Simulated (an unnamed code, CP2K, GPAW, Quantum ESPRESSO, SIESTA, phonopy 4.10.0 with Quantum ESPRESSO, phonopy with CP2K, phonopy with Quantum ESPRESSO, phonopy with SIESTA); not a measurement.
# BaZr (Pm-3m): modes at Γ in several programs

Is this structure of BaZr (Pm-3m) stable at the zone centre, and do the programs agree?

Main program and level: Quantum ESPRESSO 7.5; DFT LDA, scalar-relativistic, plane waves, JTH PAW pseudopotentials (first level).

The structure was built from a prototype and need not be the compound's stable phase.

## (1) Set-up

It takes space group Pm-3m (No. 221, cubic). The conventional cell has a = 4.344 Å, b = 4.344 Å, c = 4.344 Å, α = 90.00°, β = 90.00°, γ = 90.00°. Nearest to Ba lie 8 Zr at 3.76 Å. Nearest to Zr lie 8 Ba at 3.76 Å. Farther neighbours are not listed.

## (2) A first look

A cheap run with smearing and empty bands tells whether the crystal has a gap, which sets the smearing width and the k meshes later on.

This step: DFT LDA, scalar-relativistic, plane waves, PAW; PAW set soft_1 (unnamed code).

Contents of input.yaml:

```yaml
crystal:
  lattice:
    - [4.34421656, 0.0, 0.0]
    - [0.0, 4.34421656, 0.0]
    - [0.0, 0.0, 4.34421656]
  atoms:
    - { symbol: Ba, position: [0.0, 0.0, 0.0] }
    - { symbol: Zr, position: [0.5, 0.5, 0.5] }
kpoints:
  mp_grid: { grid: [4, 4, 4] }
hamiltonian:
  xc: lda
  pseudopotentials: { kind: paw, paw: { folder: soft_1 }, xc_functional: pbe }
scf:
  occupations: { method: gaussian, width: 0.1 }
output:
  forces: true
  stress: true
  eigenvalues: true
```

Launch:

```
$ dft run input.yaml --threads 4 --pin off --max-ram 9216MiB --backend cpu --events-out ev --progress --plain --runs-dir out
```

Numbers of over 12 decimals in the logs are rounded to 6 here.

The log of the run:

```text
Engine: dft, aarch64-unknown-linux-gnu
Pseudopotentials: kind: paw
Pseudopotential: Ba, paw, valence charge 10, recommended cutoff 420 eV (normal), soft_1/Ba.paw
Pseudopotential: Zr, paw, valence charge 12, recommended cutoff 420 eV (normal), soft_1/Zr.paw
Functional definition: SPW92
  exchange = slater_x
  correlation = pw_c
Crystal: 2 atoms, lattice volume = 81.985 Å³
Basis set: ecut = 420 eV, 1575 PW (Γ)
Bands: 15, of which v1, the nominal top of the filled ones, is band 11 counted from 1 (10 counted from 0)
Symmetry: 48 space group operations
Space group: Pm-3m (ITA 221), of the structure as read, at distance tolerance 4.3e-5 Å
k-points: 10 of 64
Non-local potential: Ba, projectors of the file, l = 0: 3, l = 1: 2, l = 2: 2, l = 3: 2
Non-local potential: Zr, projectors of the file, l = 0: 3, l = 1: 2, l = 2: 2, l = 3: 1
[...]
E_ewald      = -1466.352482
  E_core_change = 0.652920  (= ΣΔE_core)
  E_smearing   = -0.022230  (= −TS)
  E_closure    = -0.000000  (closes the sum)
  Σ components = -9854.933549   (vs F -9854.933549, Δ=0.00e0)
--- Forces (eV/Å), atoms counted from 1 ---
  atom   1  Ba    -0.00000000     0.00000000     0.00000000
  atom   2  Zr     0.00000000    -0.00000000    -0.00000000
  max |Σ_I F_I| component: 1.99e-29 eV/Å
--- Stress (GPa, compression-positive) ---
       -6.489468       0.000000       0.000000
       -0.000000      -6.489468       0.000000
        0.000000       0.000000      -6.489468
  P = ⅓ Tr σ = -6.4895 GPa (-64.895 kbar)
--- Band table (eV; the first three rows and the last of 10) ---
  k-point 0: bands = [... 7 lower, -4.8020, 4.3282, 6.7591, 6.7591, 8.7405, 8.7405, 8.7405, 11.1608]
  k-point 1: bands = [... 7 lower, -4.7906, 5.0820, 7.0845, 7.1768, 8.6550, 8.6550, 8.8794, 10.2741]
  k-point 2: bands = [... 7 lower, -4.7792, 6.5949, 6.8559, 7.6094, 8.6195, 8.6195, 9.0392, 9.3116]
  k-point 9: bands = [... 7 lower, -5.0921, 7.9005, 7.9005, 7.9005, 8.1312, 8.1312, 8.1312, 9.7587]
[key lines of the parts left out:]
SCF converged after 7 iterations
Free energy (F): -9854.933549 eV
Fermi energy:    7.890821 eV
```

Run time: 0.45 s. Hardware: 4 threads of Arm Neoverse V2, shared host; peak memory 0.31 GiB.

Numbers from this step:

| Property | Result |
| --- | --- |
| pressure | -6.489 GPa |
| volume per atom | 40.99 Å³ |
| gap on the k-mesh | 0 eV |

No gap opens on this mesh, so smearing is kept; the start stands at -6.5 GPa.

## (3) Relaxing the cell, Quantum ESPRESSO LDA

A level has its own equilibrium cell, which is sought here; levels that aren't relaxed below take the first one's cell. Plane waves with JTH PAW potentials: the basis doesn't move with the atoms and converges with the cutoff.

This step: DFT LDA, scalar-relativistic, plane waves, JTH PAW pseudopotentials (Quantum ESPRESSO 7.5).

Contents of relax.py:

```python
import os
import numpy as np
from ase.io import read, write
from ase.calculators.espresso import Espresso, EspressoProfile
from ase.constraints import FixSymmetry
from ase.optimize import BFGS
from ase.filters import FrechetCellFilter

def calculator(label):
    return Espresso(profile=EspressoProfile(command='mpirun -n 4 pw.x -nk 4', pseudo_dir=os.path.abspath('pseudo')), directory=label,
                    pseudopotentials={'Ba': 'Ba.upf', 'Zr': 'Zr.upf'}, kpts=(10, 10, 10),
                    input_data=dict(ecutwfc=54.0, ecutrho=270.0, occupations='smearing', smearing='fd', degauss=0.00735, conv_thr=1e-10,
                                    mixing_beta=0.7, electron_maxstep=200, tprnfor=True, tstress=True, disk_io='none'))

atoms = read('POSCAR')
atoms.set_constraint(FixSymmetry(atoms, symprec=1e-3))
atoms.calc = calculator('relax')
opt = BFGS(FrechetCellFilter(atoms), trajectory='relax.traj')
if not opt.run(fmax=0.002, steps=80):
    raise RuntimeError('relaxation not converged')
print('cell', atoms.cell.cellpar().round(4), 'volume per atom', round(atoms.get_volume() / len(atoms), 4))
```

Contents of POSCAR:

```
Ba Zr
 1.0000000000000000
     4.3442165599999996    0.0000000000000000    0.0000000000000000
     0.0000000000000000    4.3442165599999996    0.0000000000000000
     0.0000000000000000    0.0000000000000000    4.3442165599999996
 Ba  Zr 
   1   1
Direct
  0.0000000000000000  0.0000000000000000  0.0000000000000000
  0.5000000000000000  0.5000000000000000  0.5000000000000000
```

Launch:

```
$ python relax.py
```

The log of the run:

```text
[clock times left out]
Step          Energy          fmax
BFGS:    0    -9832.858944        1.540958
BFGS:    1    -9832.956819        1.425504
BFGS:    2    -9833.410068        0.050150
BFGS:    3    -9833.410471        0.014526
BFGS:    4    -9833.410496        0.000218
cell [ 3.898  3.898  3.898 90.    90.    90.   ] volume per atom 29.6148
```

The steps of the relaxation:

| step | energy less that of the first step (eV) | volume (Å³) |
| --- | --- | --- |
| 1 | 0.0000 | 81.99 |
| 2 | -0.0979 | 79.32 |
| 3 | -0.5511 | 58.76 |
| 4 | -0.5515 | 59.37 |
| 5 | -0.5516 | 59.23 |

| conventional cell, symmetrised | before | after | change |
| --- | --- | --- | --- |
| a (Å) | 4.344 | 3.898 | -10.3 % |
| b (Å) | 4.344 | 3.898 | -10.3 % |
| c (Å) | 4.344 | 3.898 | -10.3 % |
| volume (Å³/atom) | 40.99 | 29.61 | -27.8 % |

The relaxed structure:

```
Ba Zr
1.0
     3.89804    0.00000    0.00000
     0.00000    3.89804    0.00000
     0.00000    0.00000    3.89804
Ba Zr
1 1
Cartesian
  0.0000 0.0000 0.0000
  1.9490 1.9490 1.9490
```

Numbers from this step:

```
volume per atom : 29.61 Å³
```

The cutoff is raised for this step, since the stress converges more slowly than the forces and a low one would shrink the cell.

## (4) Forces on displaced atoms, Quantum ESPRESSO LDA (own cell)

At the zone centre all cells move alike, so single atoms of the unit cell are moved, by 0.02 Å along the few directions that symmetry leaves unlike.

Contents of forces.py:

```python
import os
import numpy as np
from ase.io import read, write
from ase.calculators.espresso import Espresso, EspressoProfile
from glob import glob

def calculator(label):
    return Espresso(profile=EspressoProfile(command='mpirun -n 4 pw.x -nk 4', pseudo_dir=os.path.abspath('pseudo')), directory=label,
                    pseudopotentials={'Ba': 'Ba.upf', 'Zr': 'Zr.upf'}, kpts=(10, 10, 10),
                    input_data=dict(ecutwfc=40.0, ecutrho=200.0, occupations='smearing', smearing='fd', degauss=0.00735, conv_thr=1e-10,
                                    mixing_beta=0.7, electron_maxstep=200, tprnfor=True, tstress=False, disk_io='none'))

forces = []
for name in sorted(glob('POSCAR-*')):
    atoms = read(name, format='vasp')
    atoms.calc = calculator(name.replace('POSCAR', 'disp'))
    forces.append(atoms.get_forces())
    print(name, 'energy', round(atoms.get_potential_energy(), 6), 'eV  largest force', round(float(abs(forces[-1]).max()), 5), 'eV/A', flush=True)
np.save('forces.npy', np.array(forces))
```

Contents of POSCAR:

```
Ba Zr
 1.0000000000000000
     3.8980397999999972    0.0000000000000000    0.0000000000000000
     0.0000000000000000    3.8980397999999972    0.0000000000000000
     0.0000000000000000    0.0000000000000000    3.8980397999999972
 Ba  Zr 
   1   1
Direct
  0.0000000000000000  0.0000000000000000  0.0000000000000000
  0.5000000000000000  0.5000000000000000  0.5000000000000000
```

Contents of displace.py:

```python
import phonopy
from phonopy.interface.calculator import read_crystal_structure, write_supercells_with_displacements

cell, info = read_crystal_structure('POSCAR', interface_mode='vasp')
ph = phonopy.Phonopy(cell, supercell_matrix=[1, 1, 1], primitive_matrix='P')
ph.generate_displacements(distance=0.02)
write_supercells_with_displacements('vasp', ph.supercell, ph.supercells_with_displacements)
ph.save('phonopy_disp.yaml')
print(len(ph.supercells_with_displacements), 'displaced supercells of', len(ph.supercell), 'atoms')
```

Launch:

```
$ python displace.py
$ python forces.py
```

The log of the run:

```text
POSCAR-001 energy -9833.398718 eV  largest force 0.05913 eV/A
POSCAR-002 energy -9833.398718 eV  largest force 0.05914 eV/A
```

The largest force component is 0.059 eV/Å. The forces are taken at 40 Ry, well under the cutoff of the relaxation, so they carry a larger basis error.

## (5) Force constants by phonopy, Quantum ESPRESSO LDA (own cell)

Forces over shifts give the constants, symmetry fills in the rest, and the drift of the forces is removed so that the acoustic modes vanish at Γ.

Contents of phonons.py:

```python
import numpy as np
import phonopy

ph = phonopy.load('phonopy_disp.yaml', produce_fc=False, is_nac=False)
f = np.load('forces.npy')
ph.forces = f - f.mean(axis=1, keepdims=True)
ph.produce_force_constants()
ph.symmetrize_force_constants()
ph.run_qpoints([[0, 0, 0]])
print('THz', np.round(ph.qpoints.frequencies[0], 3))
ph.set_irreps([0, 0, 0], degeneracy_tolerance=0.05)
ph.show_irreps()
```

Launch:

```
$ python phonons.py
```

The log of the run:

```text
THz [0.    0.    0.    3.631 3.631 3.631]

-------------------------------
  Irreducible representations
-------------------------------
q-point: [0. 0. 0.]
Point group: m-3m
Point group at q-point: m-3m

Original rotation matrices:

     1         2         3         4         5         6
 --------  --------  --------  --------  --------  --------
  1  0  0  -1  0  0   0 -1  0   0  1  0  -1  0  0   1  0  0
  0  1  0   0 -1  0   1  0  0  -1  0  0   0 -1  0   0  1  0
  0  0  1   0  0 -1   0  0  1   0  0 -1   0  0  1   0  0 -1

     7         8         9        10        11        12
 --------  --------  --------  --------  --------  --------
  0  1  0   0 -1  0   1  0  0  -1  0  0   0 -1  0   0  1  0
 -1  0  0   1  0  0   0 -1  0   0  1  0  -1  0  0   1  0  0
  0  0  1   0  0 -1   0  0 -1   0  0  1   0  0 -1   0  0  1

    13        14        15        16        17        18
 --------  --------  --------  --------  --------  --------
 -1  0  0   1  0  0   0  1  0   0 -1  0   0  0  1   0  0 -1
  0  1  0   0 -1  0   1  0  0  -1  0  0   1  0  0  -1  0  0
  0  0 -1   0  0  1   0  0 -1   0  0  1   0  1  0   0 -1  0

    19        20        21        22        23        24
 --------  --------  --------  --------  --------  --------
  0  0  1   0  0 -1   0  0  1   0  0 -1   0  0  1   0  0 -1
  0 -1  0   0  1  0  -1  0  0   1  0  0   0  1  0   0 -1  0
  1  0  0  -1  0  0   0 -1  0   0  1  0  -1  0  0   1  0  0

    25        26        27        28        29        30
 --------  --------  --------  --------  --------  --------
  0  0 -1   0  0  1   0  0 -1   0  0  1   0  0 -1   0  0  1
  1  0  0  -1  0  0   0 -1  0   0  1  0  -1  0  0   1  0  0
  0 -1  0   0  1  0  -1  0  0   1  0  0   0  1  0   0 -1  0

    31        32        33        34        35        36
 --------  --------  --------  --------  --------  --------
  0  0 -1   0  0  1   0  1  0   0 -1  0   1  0  0  -1  0  0
[...]
37        38        39        40        41        42
 --------  --------  --------  --------  --------  --------
[...]
43        44        45        46        47        48
 --------  --------  --------  --------  --------  --------
[...]
Transformation matrix:

 1.000  0.000  0.000
 0.000  1.000  0.000
 0.000  0.000  1.000

Rotation matrices after transformation matrix:

     E         i        C4        S4       C4^2       sgh
 --------  --------  --------  --------  --------  --------
[...]
C4        S4       C4^2       sgh       C2        sgd
 --------  --------  --------  --------  --------  --------
[...]
C4^2       sgh       C2        sgd       C3        S6
 --------  --------  --------  --------  --------  --------
[...]
C2        sgd       C3        S6        C4        S4
 --------  --------  --------  --------  --------  --------
[...]
C3        S6        C2        sgd       C3        S6
 --------  --------  --------  --------  --------  --------
[...]
C4        S4        C3        S6        C4        S4
 --------  --------  --------  --------  --------  --------
[...]
0  1  0   0 -1  0   0  0  1   0  0 -1   0  0  1   0  0 -1
  1  0  0  -1  0  0   1  0  0  -1  0  0   0 -1  0   0  1  0

    C3        S6        C2        sgd       C3        S6
 --------  --------  --------  --------  --------  --------
  0 -1  0   0  1  0  -1  0  0   1  0  0   0 -1  0   0  1  0
  0  0  1   0  0 -1   0  0  1   0  0 -1   0  0 -1   0  0  1
 -1  0  0   1  0  0   0  1  0   0 -1  0   1  0  0  -1  0  0

    C2        sgd       C3        S6        C4        S4
 --------  --------  --------  --------  --------  --------
 -1  0  0   1  0  0   0  1  0   0 -1  0   1  0  0  -1  0  0
  0  0 -1   0  0  1   0  0 -1   0  0  1   0  0 -1   0  0  1
  0 -1  0   0  1  0  -1  0  0   1  0  0   0  1  0   0 -1  0

Character table:

  1 (  -0.000): T1u
    ( 3,   0.0) ( 3, 180.0) ( 1,   0.0) ( 1, 180.0) ( 1, 180.0) ( 1,   0.0)
    ( 1,   0.0) ( 1, 180.0) ( 1, 180.0) ( 1,   0.0) ( 1, 180.0) ( 1,   0.0)
    ( 1, 180.0) ( 1,   0.0) ( 1, 180.0) ( 1,   0.0) ( 0,   0.0) ( 0,   0.0)
    ( 1, 180.0) ( 1,   0.0) ( 0,   0.0) ( 0,   0.0) ( 1,   0.0) ( 1, 180.0)
    ( 0,   0.0) ( 0,   0.0) ( 1, 180.0) ( 1,   0.0) ( 0,   0.0) ( 0,   0.0)
    ( 1,   0.0) ( 1, 180.0) ( 0,   0.0) ( 0,   0.0) ( 1,   0.0) ( 1, 180.0)
    ( 0,   0.0) ( 0,   0.0) ( 1, 180.0) ( 1,   0.0) ( 0,   0.0) ( 0,   0.0)
    ( 1, 180.0) ( 1,   0.0) ( 0,   0.0) ( 0,   0.0) ( 1,   0.0) ( 1, 180.0)

  4 (   3.631): T1u
    ( 3,   0.0) ( 3, 180.0) ( 1,   0.0) ( 1, 180.0) ( 1, 180.0) ( 1,   0.0)
    ( 1,   0.0) ( 1, 180.0) ( 1, 180.0) ( 1,   0.0) ( 1, 180.0) ( 1,   0.0)
    ( 1, 180.0) ( 1,   0.0) ( 1, 180.0) ( 1,   0.0) ( 0,   0.0) ( 0,   0.0)
    ( 1, 180.0) ( 1,   0.0) ( 0,   0.0) ( 0,   0.0) ( 1,   0.0) ( 1, 180.0)
    ( 0,   0.0) ( 0,   0.0) ( 1, 180.0) ( 1,   0.0) ( 0,   0.0) ( 0,   0.0)
    ( 1,   0.0) ( 1, 180.0) ( 0,   0.0) ( 0,   0.0) ( 1,   0.0) ( 1, 180.0)
    ( 0,   0.0) ( 0,   0.0) ( 1, 180.0) ( 1,   0.0) ( 0,   0.0) ( 0,   0.0)
    ( 1, 180.0) ( 1,   0.0) ( 0,   0.0) ( 0,   0.0) ( 1,   0.0) ( 1, 180.0)
```

Worked out from the results:

```yaml
highest_optical_zone_centre_mode_no_lo_to_term: 121.1 cm⁻¹
lowest_optical_zone_centre_mode: 121.1 cm⁻¹
```

No LO-TO term; unit eigenvectors of the mass-weighted matrix. Modes at Γ, with each element's share of the kinetic energy:

| mode | frequency (cm⁻¹) | symmetry | Ba % | Zr % |
| --- | --- | --- | --- | --- |
| 1 | 0.0 | T1u | 60 | 40 |
| 2 | 0.0 | T1u | 60 | 40 |
| 3 | 0.0 | T1u | 60 | 40 |
| 4 | 121.1 | T1u | 40 | 60 |
| 5 | 121.1 | T1u | 40 | 60 |
| 6 | 121.1 | T1u | 40 | 60 |

Displacements in mode 6 (121.1 cm⁻¹), the largest set to 1:
```
Ba1  0.00  0.00 -0.66
Zr2  0.00  0.00  1.00
```

The lowest optical mode at Γ lies at 121 cm⁻¹.

## (6) Forces on displaced atoms, SIESTA LDA TZP

Strictly confined atomic orbitals (TZP) keep the basis small; forces then carry an error of the basis and a ripple from the real-space grid.

This step: DFT LDA, numerical atomic orbitals (TZP), PseudoDojo norm-conserving pseudopotentials converted to PSML (SIESTA 5.4.2).

Contents of forces.py:

```python
import os
import numpy as np
from ase.io import read, write
from ase.units import Rydberg
from ase.calculators.siesta import Siesta
from ase.calculators.siesta.parameters import Species
from glob import glob

def calculator(label):
    return Siesta(label='siesta', directory=label, command='mpirun -n 4 siesta < PREFIX.fdf > PREFIX.out', xc='PW92', basis_set='TZP',
                  energy_shift=0.01 * Rydberg, mesh_cutoff=800 * Rydberg, spin='non-polarized', pseudo_path=os.path.abspath('pseudo'), symlink_pseudos=True,
                  species=[Species(symbol=e, basis_set='TZP', pseudopotential=e + '.psml') for e in ['Ba', 'Zr']],
                  fdf_arguments={'kgrid.MonkhorstPack': ['12 0 0 0.0', '0 12 0 0.0', '0 0 12 0.0'], 'SCF.DM.Tolerance': 1e-6, 'MaxSCFIterations': 200, 'SCF.MustConverge': True,
                                 'ElectronicTemperature': '0.1 eV', 'SCF.Mixer.Weight': 0.2, 'SCF.Mixer.History': 8, 'Diag.ParallelOverK': True,
                                 'Grid.CellSampling': ['0.5 0.5 0.0', '0.5 0.0 0.5', '0.0 0.5 0.5']})

forces = []
for name in sorted(glob('POSCAR-*')):
    atoms = read(name, format='vasp')
    atoms.calc = calculator(name.replace('POSCAR', 'disp'))
    forces.append(atoms.get_forces())
    print(name, 'energy', round(atoms.get_potential_energy(), 6), 'eV  largest force', round(float(abs(forces[-1]).max()), 5), 'eV/A', flush=True)
np.save('forces.npy', np.array(forces))
```

POSCAR is that of step 4.

displace.py is that of step 4.

Launch:

```
$ python displace.py
$ python forces.py
```

The log of the run:

```text
POSCAR-001 energy -2139.724706 eV  largest force 0.13645 eV/A
POSCAR-002 energy -2139.724702 eV  largest force 0.13625 eV/A
```

Numbers from this step:

```
net force left over, by displaced cell : 1.90e-4, 2.90e-4 eV/Å
```

The largest force component is 0.14 eV/Å.

(Continued in part 2 of 2.)

[Host names and launcher messages were left out of these logs when they were recorded.]

[Logs are printed without paths, hosts, clocks, repeated set-up lines and the standing remarks that a program may print on its own settings, such as how far it seeks lower states.]

[Hosts, paths, dates, database ids (printed as entryN), source tags and the programs' standing remarks are cut or masked in the printed files.]
